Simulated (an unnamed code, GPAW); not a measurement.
# A 5-layer slab of Ca(110) in an electric field, part 2 of 3

Aim: the dipole that a field along the normal induces in a 5-layer slab of Ca(110).

GPAW 26.7.0 and the unnamed code; unnamed-code plane waves; slab in vacuum with a dipole correction, relaxation; PAW set soft_1 (the session's first sound run).

So far, upper work function (eV): step 2 (relaxing the atoms) 2.83.

### 3. The slab's potential

With the geometry fixed, the planar mean of the potential gives the vacuum level on each side.

This step: GPAW, PAW setups; slab in vacuum (GPAW 26.7.0).

run.py reads:

```python
import json
import numpy as np
from ase import Atoms
from gpaw import GPAW, PW

slab = Atoms(
    ['Ca', 'Ca', 'Ca', 'Ca', 'Ca'],
    positions=[
        [0.00000, 0.00000, 8.00000],
        [2.79000, 1.97283, 9.97283],
        [0.00000, -0.00000, 11.86364],
        [2.79000, 1.97283, 13.79838],
        [0.00000, -0.00000, 15.67198]],
    cell=[[5.58, 0.0, 0.0], [0.0, 3.94566, 0.0], [0.0, 0.0, 23.89131]],
    pbc=[True, True, False])

slab.calc = GPAW(mode=PW(400), xc='PBE', kpts={'size': (6, 8, 1), 'gamma': True},
                 occupations={'name': 'fermi-dirac', 'width': 0.1}, nbands='160%',
                 convergence={'density': 1e-05}, maxiter=200,
                 poissonsolver={'dipolelayer': 'xy'},
                 symmetry={'tolerance': 1e-3}, txt='slab.txt')
result = {}
energy = slab.get_potential_energy()
fermi = slab.calc.get_fermi_level()
v = slab.calc.get_electrostatic_potential().mean((0, 1)) - fermi
n = slab.calc.get_pseudo_density().mean((0, 1))
L = slab.cell[2, 2]
z = np.arange(len(v)) * L / len(v)
low, high = slab.positions[:, 2].min(), slab.positions[:, 2].max()
below, above = np.interp([low - 5.8, high + 5.8], z, v)
slopes = [np.interp(x, z, np.gradient(v, z)) for x in (low - 5.8, high + 5.8)]
eps = np.array([[slab.calc.get_eigenvalues(k, s) for k in range(len(slab.calc.get_ibz_k_points()))]
                for s in range(slab.calc.get_number_of_spins())]) - fermi
top, bottom = eps[eps < 0].max(), eps[eps > 0].min()
dipole = slab.get_dipole_moment()[2]
print(f'energy {energy:.4f} eV, Fermi level {fermi:.4f} eV, dipole {dipole:.5f} e A')
print(f'potential 5.8 A off the faces, from the Fermi level: lower {below:.4f} eV, upper {above:.4f} eV')
print(f'slope of the potential there: lower {slopes[0]:.5f}, upper {slopes[1]:.5f} eV/A')
print(f'nearest levels on the mesh: {top:.4f} and {bottom:.4f} eV')
print('magnetic moment', round(slab.get_magnetic_moment(), 3))
result.update(energy=energy, fermi=fermi, dipole=dipole, below=below, above=above, slopes=slopes, edges=[top, bottom],
              z=z.tolist(), v=v.tolist(), n=n.tolist(), positions=slab.positions.tolist(),
              forces=slab.get_forces(apply_constraint=False).tolist(), moments=slab.get_magnetic_moments().tolist())
json.dump(result, open('result.json', 'w'))
```

On the command line:

```bash
OMP_NUM_THREADS=1 OPENBLAS_NUM_THREADS=1 python run.py
```

The program printed:

```text
energy -8.5923 eV, Fermi level -0.2441 eV, dipole -0.00087 e A
potential 5.8 A off the faces, from the Fermi level: lower 2.8262 eV, upper 2.8333 eV
slope of the potential there: lower -0.00070, upper 0.00066 eV/A
nearest levels on the mesh: -0.0092 and 0.0220 eV
magnetic moment 0.0
```

Numbers from this step:

| Property | Result |
| --- | --- |
| dipole along the normal | -8.69e-4 e·Å |
| levels nearest the Fermi level on the mesh | -0.009176, 0.02199 eV from the Fermi level |
| upper work function | 2.833 eV |
| lower work function | 2.826 eV |

The electrostatic potential energy of an electron (without an applied field's), less the Fermi level, planar mean oscillates, so the rows of the table below give means over windows of 1.92 Å about each position, cut where the curve ends. Its maxima inside the range that stand out by 2 % of the span (Å: eV): 9.0: -0.991, 10.9: -1.17, 12.8: -0.958, 14.7: -1.38. Its minima: 8.0: -6.49, 10.0: -6.16, 11.8: -6.29, 13.8: -6.19, 15.7: -6.54.

Electrostatic potential energy of an electron (without an applied field's), less the Fermi level, planar mean against z; means over each step:

```
z (Å)  electrostatic potential energy of an electron (without an applied field's), less the Fermi level, planar mean (eV)
 0.96                                                                                                                2.83
 2.88                                                                                                                2.82
 4.80                                                                                                                2.74
 6.72                                                                                                               0.660
 8.64                                                                                                               -3.31
10.56                                                                                                               -3.39
12.48                                                                                                               -3.26
14.40                                                                                                               -3.55
16.32                                                                                                               -2.00
18.24                                                                                                                2.58
20.16                                                                                                                2.83
22.08                                                                                                                2.83
```

The pseudo valence density, planar mean oscillates, so the rows of the table below give means over windows of 1.92 Å about each position, cut where the curve ends. Its maxima inside the range that stand out by 2 % of the span (Å: e/Å³): 8.1: 0.418, 10.0: 0.445, 11.9: 0.436, 13.9: 0.443, 15.6: 0.422. Its minima: 9.0: 0.0812, 10.9: 0.0903, 12.8: 0.0854, 14.7: 0.0928.

Table of pseudo valence density, planar mean by z; means over each step:

```
z (Å)  pseudo valence density, planar mean (e/Å³)
 0.96                                      1.2e-6
 2.88                                      4.7e-5
 4.80                                     0.00146
 6.72                                      0.0556
 8.64                                       0.226
10.56                                       0.241
12.48                                       0.235
14.40                                       0.243
16.32                                       0.178
18.24                                     0.00393
20.16                                      1.5e-4
22.08                                      3.9e-6
```

Force by atom:

```
atom  x (eV/Å)  y (eV/Å)  z (eV/Å)    size
 Ca1    0.0000    0.0000    0.0734  0.0734
 Ca2    0.0000    0.0000   -0.0925  0.0925
 Ca3    0.0000    0.0000   -0.0046  0.0046
 Ca4    0.0000    0.0000    0.0072  0.0072
 Ca5    0.0000    0.0000    0.0156  0.0156
```

The potential is flat to 7.0e-4 eV/Å where it is read, so the vacuum is wide enough. The geometry is the other program's minimum; here the largest force on a free atom is 0.016 eV/Å.

### 4. In a field

A uniform field along the normal polarises the slab; the atoms stay fixed, so this is the electronic response alone.

Changes to run.py since step 3:

```diff
@@ -4,2 +4,3 @@
 from gpaw import GPAW, PW
+from gpaw.external import ConstantElectricField
 
@@ -20,2 +21,3 @@
                  poissonsolver={'dipolelayer': 'xy'},
+                 external=ConstantElectricField(-0.2, [0, 0, 1]),
                  symmetry={'tolerance': 1e-3}, txt='slab.txt')
```

The program printed:

```text
energy -8.6227 eV, Fermi level -0.2420 eV, dipole -0.30343 e A
potential 5.8 A off the faces, from the Fermi level: lower 1.5792 eV, upper 4.0723 eV
slope of the potential there: lower -0.00033, upper 0.00160 eV/A
nearest levels on the mesh: -0.0094 and 0.0220 eV
magnetic moment 0.0
```

Numbers from this step:

```yaml
dipole_along_the_normal: -0.3034 e·Å
levels_nearest_the_fermi_level_on_the_mesh: -0.009415, 0.02201 eV from the Fermi level
potential_below_the_slab_the_applied_field_s_own_ramp_left_out: 1.579 eV from the Fermi level
potential_above_the_slab_the_applied_field_s_own_ramp_left_out: 4.072 eV from the Fermi level
```

The electrostatic potential energy of an electron (without an applied field's), less the Fermi level, planar mean oscillates, so the rows of the table below give means over windows of 1.92 Å about each position, cut where the curve ends. Its maxima inside the range that stand out by 2 % of the span (Å: eV): 9.1: -1.56, 10.9: -1.39, 12.8: -0.787, 14.7: -0.829, 23.4: 4.07. Its minima: 8.0: -7.29, 9.9: -6.55, 11.8: -6.31, 13.8: -5.83, 15.7: -5.79.

Electrostatic potential energy of an electron (without an applied field's), less the Fermi level, planar mean against z; means over each step:

z (Å), electrostatic potential energy of an electron (without an applied field's), less the Fermi level, planar mean (eV) and a bar from the least value:
```
     0.96       1.70 #####################
     2.88       1.58 #####################
     4.80       1.52 ####################
     6.72      -0.39 #############
     8.64      -3.97 
    10.56      -3.66 #
    12.48      -3.15 ###
    14.40      -3.06 ###
    16.32      -1.11 ###########
    18.24       3.76 #############################
    20.16       4.06 ##############################
    22.08       4.07 ##############################
```

Force by atom:

```
atom  x (eV/Å)  y (eV/Å)  z (eV/Å)    size
 Ca1    0.0000    0.0000    0.0696  0.0696
 Ca2    0.0000    0.0000   -0.0909  0.0909
 Ca3    0.0000    0.0000   -0.0039  0.0039
 Ca4    0.0000    0.0000    0.0088  0.0088
 Ca5    0.0000    0.0000    0.0159  0.0159
```

The dipole is now -0.303 e Å, against -8.7e-4 in the run without a field.

### 5. Field on

Changes to run.py since step 4:

```diff
@@ -21,3 +21,3 @@
                  poissonsolver={'dipolelayer': 'xy'},
-                 external=ConstantElectricField(-0.2, [0, 0, 1]),
+                 external=ConstantElectricField(-0.1, [0, 0, 1]),
                  symmetry={'tolerance': 1e-3}, txt='slab.txt')
```

The program printed:

```text
energy -8.5999 eV, Fermi level -0.2408 eV, dipole -0.15196 e A
potential 5.8 A off the faces, from the Fermi level: lower 2.1986 eV, upper 3.4472 eV
slope of the potential there: lower -0.00047, upper 0.00102 eV/A
nearest levels on the mesh: -0.0093 and 0.0220 eV
magnetic moment 0.0
```

Numbers from this step:

| Item | Value |
| --- | --- |
| dipole along the normal | -0.1520 e·Å |
| levels nearest the Fermi level on the mesh | -0.009306, 0.02199 eV from the Fermi level |
| potential below the slab, the applied field's own ramp left out | 2.199 eV from the Fermi level |
| potential above the slab, the applied field's own ramp left out | 3.447 eV from the Fermi level |

The electrostatic potential energy of an electron (without an applied field's), less the Fermi level, planar mean oscillates, so the rows of the table below give means over windows of 1.92 Å about each position, cut where the curve ends. Its maxima inside the range that stand out by 2 % of the span (Å: eV): 9.1: -1.28, 10.9: -1.28, 12.8: -0.873, 14.7: -1.10, 23.4: 3.45. Its minima: 8.0: -6.89, 10.0: -6.35, 11.8: -6.30, 13.8: -6.01, 15.7: -6.16.

Table of electrostatic potential energy of an electron (without an applied field's), less the Fermi level, planar mean by z; means over each step:

```
z (Å)  electrostatic potential energy of an electron (without an applied field's), less the Fermi level, planar mean (eV)
 0.96                                                                                                                2.26
 2.88                                                                                                                2.20
 4.80                                                                                                                2.13
 6.72                                                                                                               0.133
 8.64                                                                                                               -3.64
10.56                                                                                                               -3.53
12.48                                                                                                               -3.21
14.40                                                                                                               -3.31
16.32                                                                                                               -1.56
18.24                                                                                                                3.17
20.16                                                                                                                3.44
22.08                                                                                                                3.45
```

Force by atom:

```
atom  x (eV/Å)  y (eV/Å)  z (eV/Å)    size
 Ca1    0.0000    0.0000    0.0721  0.0721
 Ca2    0.0000    0.0000   -0.0920  0.0920
 Ca3    0.0000    0.0000   -0.0043  0.0043
 Ca4    0.0000    0.0000    0.0080  0.0080
 Ca5    0.0000    0.0000    0.0150  0.0150
```

The dipole is now -0.152 e Å, against -8.7e-4 in the run without a field.

### 6. Field on

Changes to run.py since step 5:

```diff
@@ -21,3 +21,3 @@
                  poissonsolver={'dipolelayer': 'xy'},
-                 external=ConstantElectricField(-0.1, [0, 0, 1]),
+                 external=ConstantElectricField(-0.05, [0, 0, 1]),
                  symmetry={'tolerance': 1e-3}, txt='slab.txt')
```

The program printed:

```text
energy -8.5942 eV, Fermi level -0.2419 eV, dipole -0.07641 e A
potential 5.8 A off the faces, from the Fermi level: lower 2.5112 eV, upper 3.1391 eV
slope of the potential there: lower -0.00058, upper 0.00082 eV/A
nearest levels on the mesh: -0.0093 and 0.0220 eV
magnetic moment 0.0
```

The electrostatic potential energy of an electron (without an applied field's), less the Fermi level, planar mean oscillates, so the rows of the table below give means over windows of 1.92 Å about each position, cut where the curve ends. Its maxima inside the range that stand out by 2 % of the span (Å: eV): 9.1: -1.14, 10.9: -1.23, 12.8: -0.915, 14.7: -1.24, 23.5: 3.14. Its minima: 8.0: -6.69, 10.0: -6.26, 11.8: -6.29, 13.8: -6.10, 15.7: -6.35.

Electrostatic potential energy of an electron (without an applied field's), less the Fermi level, planar mean against z; means over each step:

```
z (Å)  electrostatic potential energy of an electron (without an applied field's), less the Fermi level, planar mean (eV)
 0.96                                                                                                                2.54
 2.88                                                                                                                2.51
 4.80                                                                                                                2.43
 6.72                                                                                                               0.396
 8.64                                                                                                               -3.48
10.56                                                                                                               -3.46
12.48                                                                                                               -3.23
14.40                                                                                                               -3.43
16.32                                                                                                               -1.78
18.24                                                                                                                2.88
20.16                                                                                                                3.13
22.08                                                                                                                3.14
```

### 7. In a field

Changes to run.py since step 6:

```diff
@@ -21,3 +21,3 @@
                  poissonsolver={'dipolelayer': 'xy'},
-                 external=ConstantElectricField(-0.05, [0, 0, 1]),
+                 external=ConstantElectricField(0.05, [0, 0, 1]),
                  symmetry={'tolerance': 1e-3}, txt='slab.txt')
```

The program printed:

```text
energy -8.5941 eV, Fermi level -0.2475 eV, dipole 0.07466 e A
potential 5.8 A off the faces, from the Fermi level: lower 3.1435 eV, upper 2.5300 eV
slope of the potential there: lower -0.00087, upper 0.00054 eV/A
nearest levels on the mesh: -0.0091 and 0.0220 eV
magnetic moment 0.0
```

The electrostatic potential energy of an electron (without an applied field's), less the Fermi level, planar mean oscillates, so the rows of the table below give means over windows of 1.92 Å about each position, cut where the curve ends. Its maxima inside the range that stand out by 2 % of the span (Å: eV): 0.5: 3.14, 9.0: -0.843, 10.9: -1.12, 12.8: -1.00, 14.7: -1.52. Its minima: 8.0: -6.30, 10.0: -6.06, 11.8: -6.28, 13.8: -6.29, 15.7: -6.73.

The electrostatic potential energy of an electron (without an applied field's), less the Fermi level, planar mean by z; means over each step:

```
z (Å)  electrostatic potential energy of an electron (without an applied field's), less the Fermi level, planar mean (eV)
 0.96                                                                                                                3.11
 2.88                                                                                                                3.14
 4.80                                                                                                                3.05
 6.72                                                                                                               0.924
 8.64                                                                                                               -3.15
10.56                                                                                                               -3.32
12.48                                                                                                               -3.29
14.40                                                                                                               -3.68
16.32                                                                                                               -2.23
18.24                                                                                                                2.29
20.16                                                                                                                2.52
22.08                                                                                                                2.53
```

(Part 2 of 3 ends here.)

[Logs are printed without paths, hosts, clocks, repeated set-up lines and the standing remarks that a program may print on its own settings, such as how far it seeks lower states.]

[Hosts, paths, dates, database ids (printed as entryN), source tags and the programs' standing remarks are cut or masked in the printed files.]
